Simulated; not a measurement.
**Scatterers in a linear Ni chain**

Which defect blocks the current most, and in which spin?

Calculated with an electronic-structure code; DFT PBE, plane waves, PAW; relaxation of a chain's period, in the first sound run; inputs show where later runs differ.

## Step 1: The starting structure

The cell holds 1 atom: 1 Ni. Cell: a = 7.500 Å, b = 7.500 Å, c = 2.306 Å, α = 90.0°, β = 90.0°, γ = 90.0°. Vacuum lies along a and b. The structure's axis is c.

## Step 2: Relaxing the period

Band widths follow the bond lengths, so the chain is relaxed first. The atoms and the third cell vector are free; the box across stays fixed as vacuum. Moments are seeded so that a magnetic state can form if it lies lower. A Fermi-Dirac smearing is set since the result may be a metal. The pressure printed is a third of the stress's trace over the whole box, vacuum included; only the stress along the axis is relaxed.

The input, input.yaml:

```yaml
crystal:
  lattice:
    - [7.5, 0.0, 0.0]
    - [0.0, 7.5, 0.0]
    - [0.0, 0.0, 2.3064]
  atoms:
    - { symbol: Ni, position: [0.5, 0.5, 0.0], spin: 1.0 }
magnetization:
  spin_polarized: true
kpoints:
  mp_grid: { grid: [1, 1, 35] }
scf:
  occupations: { method: fermi_dirac, width: 0.05 }
hamiltonian:
  xc: pbe
relax:
  cell: { fix: [a, b, alpha, beta, gamma] }
  max_steps: 60
```

On the command line:

```console
> dft run input.yaml --threads 4 --pin off --max-ram 8192MiB --backend cpu --events-out ev --progress --plain --runs-dir out
```

Numbers of over 12 decimals in the logs are rounded to 6 here.

Output:

```text
Engine: dft, aarch64-unknown-linux-gnu
Pseudopotentials: kind: paw
Pseudopotential: Ni, paw, valence charge 18, recommended cutoff 420 eV (normal), Ni.paw
Functional definition: PBE
  parameter kappa = 0.804
  parameter beta = 0.066725
  exchange = pbe_x(kappa = kappa, mu = beta*pi^2/3)
  correlation = pbe_c(beta = beta)
Crystal: 1 atoms, lattice volume = 129.735 Å³
Basis set: ecut = 420 eV, 2527 PW (Γ), exchange–correlation on 108×108×32 points (8 copies of the dense FFT grid, shifted against one another)
Bands: 14, of which v1, the nominal top of the filled ones, is band 9 counted from 1 (8 counted from 0)
Symmetry: 16 space group operations
Space group: P4/mmm (ITA 123), of the structure as read, at distance tolerance 5.1e-5 Å
Magnetic group: BNS 123.339 (UNI 999), of the structure as read, at distance tolerance 5.1e-5 Å
k-points: 18 of 35
Non-local potential: Ni, projectors of the file, l = 0: 3, l = 1: 2, l = 2: 3, l = 3: 1
PAW form: soft (Blöchl's): semilocal exchange-correlation on the pseudo side does not see the compensation charge
PAW one-centre angular grid: Ni, 590 points (default); XC on 64 Gauss nodes
Initial density: superposition of atomic densities (neutral atoms: chi_scale 0, normalization atom)
Starting moments: Σ|m| = 1 μB on 1 of 1 site
Initial wavefunctions: pseudopotential atomic-orbital guess
Functional: x = pbe(κ = 0.804, μ = 0.219515), c = pbe(β = 0.066725)
SCF iter   1: F=—  HF=-5835.688371 eV  |F-HF|=—  |Δ(HF+E_count)|=         —  Δρ=3.26e-2 (↑3.26e-2 ↓1.11e-2)  dr2=1.77e0  dr2_m=1.90e-1  M=1.238 μB ∫|m|=1.242 μB  β_m=0.30  ethr=3.10e-3  ⟨swp⟩=5.3  Hψ=2947  notcnv=0
Mixer restart at iter 1: flushing history
preconditioner: auto → LDOS  [metal: Δε(μ)=0.020 eV  Ē_g=6.635 eV  σ=0.050 eV  W_gap=0.10  n_scr=20 (ndim 8)  ℏωp=10.3 eV  f_vac=0.709  D(μ)=5.74/eV (n_scr^D=38)]
spin=Collinear: LDOS preconditioning applied to the charge; magnetization (m = ρ↑ − ρ↓) channel mixes plain (no charge-response kernel on spin).
SCF iter   2: F=—  HF=-5836.140544 eV  |F-HF|=—  |Δ(HF+E_count)|=   4.52e-1  Δρ=1.87e-2 (↑1.87e-2 ↓7.13e-3)  dr2=4.54e-1  dr2_m=1.37e-1  M=1.289 μB ∫|m|=1.296 μB  β_m=0.49  ethr=3.10e-3  ⟨swp⟩=2.3  Hψ=1143  notcnv=0  defer=8
SCF iter   3: F=—  HF=-5836.739192 eV  |F-HF|=—  |Δ(HF+E_count)|=   5.99e-1  Δρ=4.94e-3 (↑4.94e-3 ↓4.02e-3)  dr2=8.00e-2  dr2_m=4.51e-3  M=1.225 μB ∫|m|=1.256 μB  β_m=0.57  ethr=2.52e-3  ⟨swp⟩=2.9  Hψ=955  notcnv=0  defer=8
SCF iter   4: F=—  HF=-5836.880120 eV  |F-HF|=—  |Δ(HF+E_count)|=         —  Δρ=3.13e-3 (↑1.47e-3 ↓3.13e-3)  dr2=3.61e-3  dr2_m=5.74e-3  M=1.199 μB ∫|m|=1.233 μB  β_m=0.57  ethr=4.44e-4  ⟨swp⟩=2.7  Hψ=1026  notcnv=0  defer=8
Mixer restart at iter 4: flushing history
SCF iter   5: F=—  HF=-5836.892268 eV  |F-HF|=—  |Δ(HF+E_count)|=   1.21e-2  Δρ=1.80e-3 (↑1.15e-3 ↓1.80e-3)  dr2=7.09e-4  dr2_m=2.21e-3  M=1.196 μB ∫|m|=1.228 μB  β_m=0.79  ethr=2.01e-5  ⟨swp⟩=2.0  Hψ=947  notcnv=0  defer=8
SCF iter   6: F=—  HF=-5836.898437 eV  |F-HF|=—  |Δ(HF+E_count)|=   6.17e-3  Δρ=1.75e-3 (↑3.81e-4 ↓1.75e-3)  dr2=2.27e-3  dr2_m=7.51e-4  M=1.180 μB ∫|m|=1.210 μB  β_m=0.83  ethr=3.94e-6  ⟨swp⟩=2.0  Hψ=1027  notcnv=0  defer=10
SCF iter   7: F=—  HF=-5836.898624 eV  |F-HF|=—  |Δ(HF+E_count)|=   1.86e-4  Δρ=1.35e-3 (↑7.71e-5 ↓1.35e-3)  dr2=2.94e-4  dr2_m=5.58e-4  M=1.183 μB ∫|m|=1.212 μB  β_m=0.68  ethr=3.94e-6  ⟨swp⟩=2.1  Hψ=945  notcnv=0  defer=10
SCF iter   8: F=-5836.903317 eV  HF=-5836.901741 eV  |F-HF|=1.58e-3  |Δ(HF+E_count)|=   3.12e-3  Δρ=2.24e-3 (↑1.26e-4 ↓2.24e-3)  dr2=7.57e-4  dr2_m=1.55e-3  M=1.185 μB ∫|m|=1.214 μB  β_m=0.35  ethr=1.63e-6  ⟨swp⟩=2.0  Hψ=934  notcnv=0  defer=10
SCF iter   9: F=-5836.906213 eV  HF=-5836.905033 eV  |F-HF|=1.18e-3  |Δ(HF+E_count)|=   3.29e-3  Δρ=1.93e-3 (↑6.21e-5 ↓1.93e-3)  dr2=5.96e-4  dr2_m=1.16e-3  M=1.187 μB ∫|m|=1.218 μB  β_m=0.96  ethr=1.63e-6  ⟨swp⟩=2.0  Hψ=900  notcnv=0  defer=10
SCF iter  10: F=-5836.899981 eV  HF=-5836.899146 eV  |F-HF|=8.35e-4  |Δ(HF+E_count)|=   5.89e-3  Δρ=1.64e-3 (↑8.97e-5 ↓1.64e-3)  dr2=4.29e-4  dr2_m=8.05e-4  M=1.184 μB ∫|m|=1.213 μB  β_m=0.96  ethr=1.63e-6  ⟨swp⟩=2.0  Hψ=1078  notcnv=0  defer=10  recentre
SCF iter  11: F=-5836.907559 eV  HF=-5836.907537 eV  |F-HF|=2.13e-5  |Δ(HF+E_count)|=   8.39e-3  Δρ=3.52e-4 (↑3.79e-5 ↓3.52e-4)  dr2=3.39e-5  dr2_m=3.58e-5  M=1.192 μB ∫|m|=1.225 μB  β_m=0.97  ethr=1.63e-6  ⟨swp⟩=2.4  Hψ=1048  notcnv=0  defer=10
SCF iter  12: F=-5836.907084 eV  HF=-5836.906352 eV  |F-HF|=7.32e-4  |Δ(HF+E_count)|=   1.19e-3  Δρ=1.56e-3 (↑9.65e-6 ↓1.56e-3)  dr2=3.76e-4  dr2_m=7.25e-4  M=1.189 μB ∫|m|=1.221 μB  β_m=0.97  ethr=1.88e-7  ⟨swp⟩=2.5  Hψ=1219  notcnv=0  defer=10  recentre
SCF iter  13: F=-5836.905408 eV  HF=-5836.899144 eV  |F-HF|=6.26e-3  |Δ(HF+E_count)|=   7.21e-3  Δρ=4.53e-3 (↑4.09e-5 ↓4.53e-3)  dr2=3.18e-3  dr2_m=6.16e-3  M=1.196 μB ∫|m|=1.233 μB  β_m=0.97  ethr=1.88e-7  ⟨swp⟩=3.1  Hψ=1264  notcnv=0  defer=10  recentre
SCF iter  14: F=-5836.907573 eV  HF=-5836.907566 eV  |F-HF|=6.85e-6  |Δ(HF+E_count)|=   8.42e-3  Δρ=1.98e-4 (↑6.12e-6 ↓1.98e-4)  dr2=5.99e-6  dr2_m=1.19e-5  M=1.191 μB ∫|m|=1.224 μB  β_m=0.76  ethr=1.88e-7  ⟨swp⟩=3.0  Hψ=1457  notcnv=0  defer=10
SCF iter  15: F=-5836.907576 eV  HF=-5836.907575 eV  |F-HF|=9.78e-7  |Δ(HF+E_count)|=   8.83e-6  Δρ=5.81e-5 (↑1.71e-6 ↓5.81e-5)  dr2=6.05e-7  dr2_m=1.04e-6  M=1.192 μB ∫|m|=1.224 μB  β_m=0.87  ethr=3.33e-8  ⟨swp⟩=2.7  Hψ=831  notcnv=0  defer=10
SCF iter  16: F=-5836.907576 eV  HF=-5836.907576 eV  |F-HF|=1.38e-7  |Δ(HF+E_count)|=   9.60e-7  Δρ=2.28e-5 (↑1.29e-6 ↓2.28e-5)  dr2=9.28e-8  dr2_m=1.53e-7  M=1.192 μB ∫|m|=1.224 μB  β_m=0.94  ethr=3.36e-9  ⟨swp⟩=1.8  Hψ=547  notcnv=0  defer=10
SCF iter  17: F=-5836.907576 eV  HF=-5836.907576 eV  |F-HF|=1.63e-8  |Δ(HF+E_count)|=   1.90e-7  Δρ=7.65e-6 (↑8.08e-7 ↓7.65e-6)  dr2=1.13e-8  dr2_m=1.74e-8  M=1.192 μB ∫|m|=1.224 μB  β_m=0.74  ethr=5.16e-10  ⟨swp⟩=2.8  Hψ=858  notcnv=0  defer=10
SCF iter  18: F=-5836.907576 eV  HF=-5836.907576 eV  |F-HF|=2.39e-9  |Δ(HF+E_count)|=   3.04e-8  Δρ=4.82e-6 (↑3.28e-7 ↓4.82e-6)  dr2=5.19e-9  dr2_m=7.23e-9  M=1.192 μB ∫|m|=1.224 μB  ethr=6.28e-11  ⟨swp⟩=1.7  Hψ=1616  notcnv=0
at 2 of the mixer's solves, the last at iteration 8, it left a direction of its history that read negative out of its fit and stepped the other way along it
SCF 1 converged in 18 iterations: F = -5836.907576 eV  dr2 = 5.19e-9
  greatest PAW one-centre occupation: 1.002 electrons in one spin orbital (limit 2), on the Ni atom at site 0 (counted from 0), in its partial waves of l = 1
[...]
SCF iter   6: F=—  HF=-5836.955575 eV  |F-HF|=—  |Δ(HF+E_count)|=   1.52e-5  Δρ=1.22e-4 (↑4.17e-5 ↓1.22e-4)  dr2=1.73e-5  dr2_m=2.68e-6  M=1.141 μB ∫|m|=1.182 μB  β_m=0.80  ethr=7.10e-8  ⟨swp⟩=2.1  Hψ=646  notcnv=0
SCF iter   7: F=—  HF=-5836.955578 eV  |F-HF|=—  |Δ(HF+E_count)|=   2.42e-6  Δρ=3.24e-5 (↑1.01e-5 ↓3.24e-5)  dr2=9.85e-7  dr2_m=2.23e-7  M=1.140 μB ∫|m|=1.182 μB  β_m=0.80  ethr=7.10e-8  ⟨swp⟩=2.1  Hψ=690  notcnv=0
SCF iter   8: F=—  HF=-5836.955578 eV  |F-HF|=—  |Δ(HF+E_count)|=   2.79e-7  Δρ=4.77e-6 (↑2.41e-6 ↓4.77e-6)  dr2=8.00e-9  dr2_m=8.61e-9  M=1.140 μB ∫|m|=1.182 μB  β_m=0.90  ethr=5.47e-9  ⟨swp⟩=2.9  Hψ=993  notcnv=0
SCF iter   9: F=-5836.955578 eV  HF=-5836.955578 eV  |F-HF|=9.84e-10  |Δ(HF+E_count)|=   9.71e-9  Δρ=1.32e-6 (↑3.63e-7 ↓1.32e-6)  dr2=1.58e-9  dr2_m=5.57e-10  M=1.140 μB ∫|m|=1.182 μB  ethr=4.44e-11  ⟨swp⟩=2.8  Hψ=1894  notcnv=0
SCF 3 converged in 9 iterations: F = -5836.955578 eV  dr2 = 1.58e-9
relax step   3: F+E_penalty+E_count = -5836.95557788 eV  Δ(F+E_penalty+E_count) = -2.090e-2 eV  max|allowed force component| = 0.000e0 eV/Å  Δτ_max = 0.0000 Å  P = +0.158 GPa  Ω = 120.984 Å³  energy of the carried Pulay correction = +4.844e-4 eV  fix = [a, b, alpha, beta, gamma]  reactions: a -0.119, b -0.119 GPa  (9 SCF iters, dr2 threshold 1.00e-7 eV, accepted)
[...]
relax step   4: F+E_penalty+E_count = -5836.95913545 eV  Δ(F+E_penalty+E_count) = -3.558e-3 eV  max|allowed force component| = 0.000e0 eV/Å  Δτ_max = 0.0000 Å  P = -0.072 GPa  Ω = 122.615 Å³  energy of the carried Pulay correction = +3.928e-4 eV  fix = [a, b, alpha, beta, gamma]  reactions: a -0.119, b -0.119 GPa  (8 SCF iters, dr2 threshold 1.00e-7 eV, accepted)
Basis set: ecut = 420 eV, 2431 PW (Γ), exchange–correlation on 108×108×30 points (8 copies of the dense FFT grid, shifted against one another)
Initial wavefunctions: pseudopotential atomic-orbital guess (no wavefunctions were taken with the density)
iter 1 solved again at ethr=1.67e-7 eV; its pass at ethr=3.10e-3 eV (dr2=3.01e-5 eV) is discarded
SCF iter   1: F=—  HF=-5836.958609 eV  |F-HF|=—  |Δ(HF+E_count)|=         —  Δρ=1.02e-4 (↑3.48e-5 ↓1.02e-4)  dr2=1.23e-5  dr2_m=1.92e-6  M=1.158 μB ∫|m|=1.195 μB  β_m=0.65  ethr=1.67e-7  ⟨swp⟩=3.0  Hψ=4265  notcnv=0
preconditioner: auto → LDOS  [metal: Δε(μ)=0.048 eV  Ē_g=6.867 eV  σ=0.050 eV  W_gap=0.24  n_scr=8 (ndim 8)  ℏωp=10.6 eV  f_vac=0.740  D(μ)=2.55/eV (n_scr^D=20)]
spin=Collinear: LDOS preconditioning applied to the charge; magnetization (m = ρ↑ − ρ↓) channel mixes plain (no charge-response kernel on spin).
SCF iter   2: F=—  HF=-5836.958607 eV  |F-HF|=—  |Δ(HF+E_count)|=   1.73e-6  Δρ=5.09e-5 (↑5.09e-5 ↓4.53e-5)  dr2=8.20e-6  dr2_m=1.60e-8  M=1.157 μB ∫|m|=1.194 μB  β_m=0.57  ethr=6.83e-8  ⟨swp⟩=2.1  Hψ=806  notcnv=0
SCF iter   3: F=—  HF=-5836.958605 eV  |F-HF|=—  |Δ(HF+E_count)|=   2.05e-6  Δρ=3.28e-5 (↑1.74e-5 ↓3.28e-5)  dr2=5.34e-7  dr2_m=5.36e-7  M=1.157 μB ∫|m|=1.194 μB  β_m=0.57  ethr=4.56e-8  ⟨swp⟩=2.3  Hψ=656  notcnv=0
SCF iter   4: F=—  HF=-5836.958606 eV  |F-HF|=—  |Δ(HF+E_count)|=   7.76e-7  Δρ=2.31e-5 (↑2.31e-5 ↓7.49e-6)  dr2=7.65e-7  dr2_m=1.06e-7  M=1.157 μB ∫|m|=1.194 μB  β_m=0.60  ethr=2.97e-9  ⟨swp⟩=2.0  Hψ=899  notcnv=0
SCF iter   5: F=—  HF=-5836.958606 eV  |F-HF|=—  |Δ(HF+E_count)|=   5.07e-7  Δρ=1.19e-5 (↑1.19e-5 ↓4.55e-6)  dr2=2.09e-7  dr2_m=3.01e-8  M=1.157 μB ∫|m|=1.194 μB  β_m=0.80  ethr=2.97e-9  ⟨swp⟩=1.7  Hψ=584  notcnv=0
SCF iter   6: F=—  HF=-5836.958606 eV  |F-HF|=—  |Δ(HF+E_count)|=   1.37e-8  Δρ=3.72e-6 (↑3.72e-6 ↓1.45e-6)  dr2=2.28e-8  dr2_m=2.17e-9  M=1.157 μB ∫|m|=1.194 μB  β_m=0.59  ethr=1.16e-9  ⟨swp⟩=1.6  Hψ=547  notcnv=0
SCF iter   7: F=—  HF=-5836.958606 eV  |F-HF|=—  |Δ(HF+E_count)|=   2.01e-8  Δρ=5.17e-7 (↑3.41e-7 ↓5.17e-7)  dr2=4.07e-10  dr2_m=6.24e-11  M=1.157 μB ∫|m|=1.194 μB  β_m=0.79  ethr=1.27e-10  ⟨swp⟩=2.1  Hψ=625  notcnv=0
SCF iter   8: F=—  HF=-5836.958606 eV  |F-HF|=—  |Δ(HF+E_count)|=   1.61e-8  Δρ=2.00e-7 (↑2.00e-7 ↓1.32e-7)  dr2=5.63e-11  dr2_m=8.93e-12  M=1.157 μB ∫|m|=1.194 μB  β_m=0.70  ethr=2.26e-12  ⟨swp⟩=2.1  Hψ=701  notcnv=0
SCF iter   9: F=—  HF=-5836.958606 eV  |F-HF|=—  |Δ(HF+E_count)|=  8.19e-12  Δρ=1.09e-7 (↑2.82e-8 ↓1.09e-7)  dr2=2.47e-12  dr2_m=4.14e-12  M=1.157 μB ∫|m|=1.194 μB  β_m=0.85  ethr=1.00e-12  ⟨swp⟩=1.6  Hψ=525  notcnv=0
SCF iter  10: F=—  HF=-5836.958606 eV  |F-HF|=—  |Δ(HF+E_count)|=  7.28e-12  Δρ=6.10e-8 (↑1.39e-8 ↓6.10e-8)  dr2=7.49e-13  dr2_m=1.36e-12  M=1.157 μB ∫|m|=1.194 μB  β_m=0.93  ethr=1.00e-12  ⟨swp⟩=1.2  Hψ=510  notcnv=0
SCF iter  11: F=-5836.958606 eV  HF=-5836.958606 eV  |F-HF|=1.82e-12  |Δ(HF+E_count)|=  7.28e-12  Δρ=1.07e-7 (↑1.60e-8 ↓1.07e-7)  dr2=7.05e-12  dr2_m=3.36e-12  M=1.157 μB ∫|m|=1.194 μB  ethr=1.00e-12  ⟨swp⟩=3.6  Hψ=1844  notcnv=0
SCF 5 converged in 11 iterations: F = -5836.958606 eV  dr2 = 7.05e-12
relax step   5: F+E_penalty+E_count = -5836.95860603 eV  Δ(F+E_penalty+E_count) = +5.294e-4 eV  max|allowed force component| = 0.000e0 eV/Å  Δτ_max = 0.0000 Å  P = -0.070 GPa  Ω = 122.615 Å³  fix = [a, b, alpha, beta, gamma]  reactions: a -0.117, b -0.117 GPa  stress off target by 2.52e-2 GPa on what of the cell is left free  SCF on the basis re-selected at this cell (its energy is not comparable with the rows above)  (11 SCF iters)
basis re-selected at this cell: Δ(F+E_penalty+E_count) = +5.294e-4 eV, ΔP = +0.002 GPa vs the last step (what re-selecting the basis moved, of the pressure what is left beyond the Pulay correction that the steps carried, after the strain that the cell walked since its last selection, with what the two solves' SCF thresholds leave and, on support functions, any second-order correction that the steps lacked; it is no measure of the basis error at this ecutwfc). The dense FFT grid was sized anew with the basis: this SCF ran on 54×54×15 points, the steps before it on 54×54×16, so part of this shift can come from that change (see relax.cell in the input reference). [rest of the remark cut]
SCF converged after 11 iterations
Magnetization: 1.1566 μB (9.5783 up, 8.4217 down)
Absolute magnetization: 1.1937 μB (∫|ρ↑−ρ↓|, with the PAW one-centre terms)
Spin contamination: 0.0077 ħ² per cell (⟨S²⟩ above its minimum at these occupations)
Per-site moments (μB) at R_I (Å): [(1.111399, 0.899180)]
Free energy (F): -5836.958606 eV
Harris-Foulkes:  -5836.958606 eV  (|F-HF|=1.82e-12)
Internal energy: -5836.936977 eV  (E = F + TS)
E sigma→0 (E₀):  -5836.947791 eV
Entropy (-TS):   -0.021629 eV (-21.629 meV/atom)
Fermi energy:    -2.877176 eV
--- Per-component energies (eV) ---
  E_band       = -649.893661
  E_kinetic    = 280.133497
  E_local      = -8338.552808  (includes V_loc(G=0)·N_el)
  E_nonlocal   = 644.447618
  E_hartree    = 3702.675975
  E_xc         = -80.639743
  E_vxc        = -103.546106  (∫ρ·V_xc dr)
  E_paw        = -1636.616103  (= ΣΔE_a)
  E_vpaw       = -537.728600  (= ΣTr[D̂ρ^β])
  E_aug_tail   = 0.000532  (compensation charges beyond the density's cutoff)
  E_ewald      = -408.385944
  E_smearing   = -0.021629  (= −TS)
  E_closure    = 0.000000  (closes the sum)
  Σ components = -5836.958606   (vs F -5836.958606, Δ=0.00e0)
--- Forces (eV/Å), atoms counted from 1 ---
  atom   1  Ni     0.00000000     0.00000000     0.00000000
  max |Σ_I F_I| component: 1.77e-28 eV/Å
--- Stress (GPa, compression-positive) ---
       -0.117445       0.000000       0.000000
        0.000000      -0.117445       0.000000
        0.000000       0.000000       0.025201
  P = ⅓ Tr σ = -0.0699 GPa (-0.699 kbar)
--- Relaxed structure (4 steps of the walk, 4 accepted, 1 SCFs on fresh bases) ---
  F+E_penalty+E_count = -5836.95860603 eV   max|allowed force component| = 0.000e0 eV/Å   (the final SCF, on the basis selected at the relaxed cell)
  cell:  # Å, volume = 122.6154 Å³
    - [7.5, 0.0, 0.0]
    - [0.0, 7.5, 0.0]
    - [0.0, 0.0, 2.179829]
  atoms:
    - { symbol: Ni, position: [0.5, 0.5, 0.0] }
```

It took 7.6 s on 4 threads of Arm Neoverse V1, shared host; peak memory 0.41 GiB.

Relaxation path:

| step | energy less that of the first step (eV) | largest force component (eV/Å) | pressure (GPa) | volume (Å³) |
| --- | --- | --- | --- | --- |
| 1 | 0.0000 | 0.0000 | -0.78 | 129.73 |
| 2 | -0.0271 | 0.0000 | -0.60 | 127.39 |
| 3 | -0.0480 | 0.0000 | 0.16 | 120.98 |
| 4 | -0.0516 | 0.0000 | -0.07 | 122.62 |
| 5* | -0.0510 | 0.0000 | -0.07 | 122.62 |

Relaxation steps marked * repeat the geometry before them on a plane-wave basis chosen anew for their cell, so energy and pressure can jump there.

| cell as run | before | after | change |
| --- | --- | --- | --- |
| c (Å) | 2.306 | 2.180 | -5.5 % |

Final coordinates:

```cif
data_structure
_symmetry_space_group_name_H-M 'P 1'
_symmetry_Int_Tables_number 1
_cell_length_a 7.5000
_cell_length_b 7.5000
_cell_length_c 2.1798
_cell_angle_alpha 90.000
_cell_angle_beta 90.000
_cell_angle_gamma 90.000
_cell_volume 122.62
loop_
_atom_site_label
_atom_site_type_symbol
_atom_site_fract_x
_atom_site_fract_y
_atom_site_fract_z
_atom_site_occupancy
Ni1 Ni 0.50000 0.50000 0.00000 1
```

This step gave:

```
energy at zero smearing    : -5836.9478 eV
total moment               : 1.157 μB
absolute moment            : 1.194 μB
cell length along the wire : 2.180 Å
```

Site moment by atom:

| atom | site moment (μB) |
| --- | --- |
| Ni1 | 1.11 |

The cell's length comes to 2.180 Å with an absolute moment of 1.19 μB a cell.

(Continued in part 2 of 6.)

[Logs are printed without paths, hosts, clocks, repeated set-up lines and the standing remarks that a program may print on its own settings, such as how far it seeks lower states.]

[Hosts, paths, dates, database ids (printed as entryN), source tags and the programs' standing remarks are cut or masked in the printed files.]
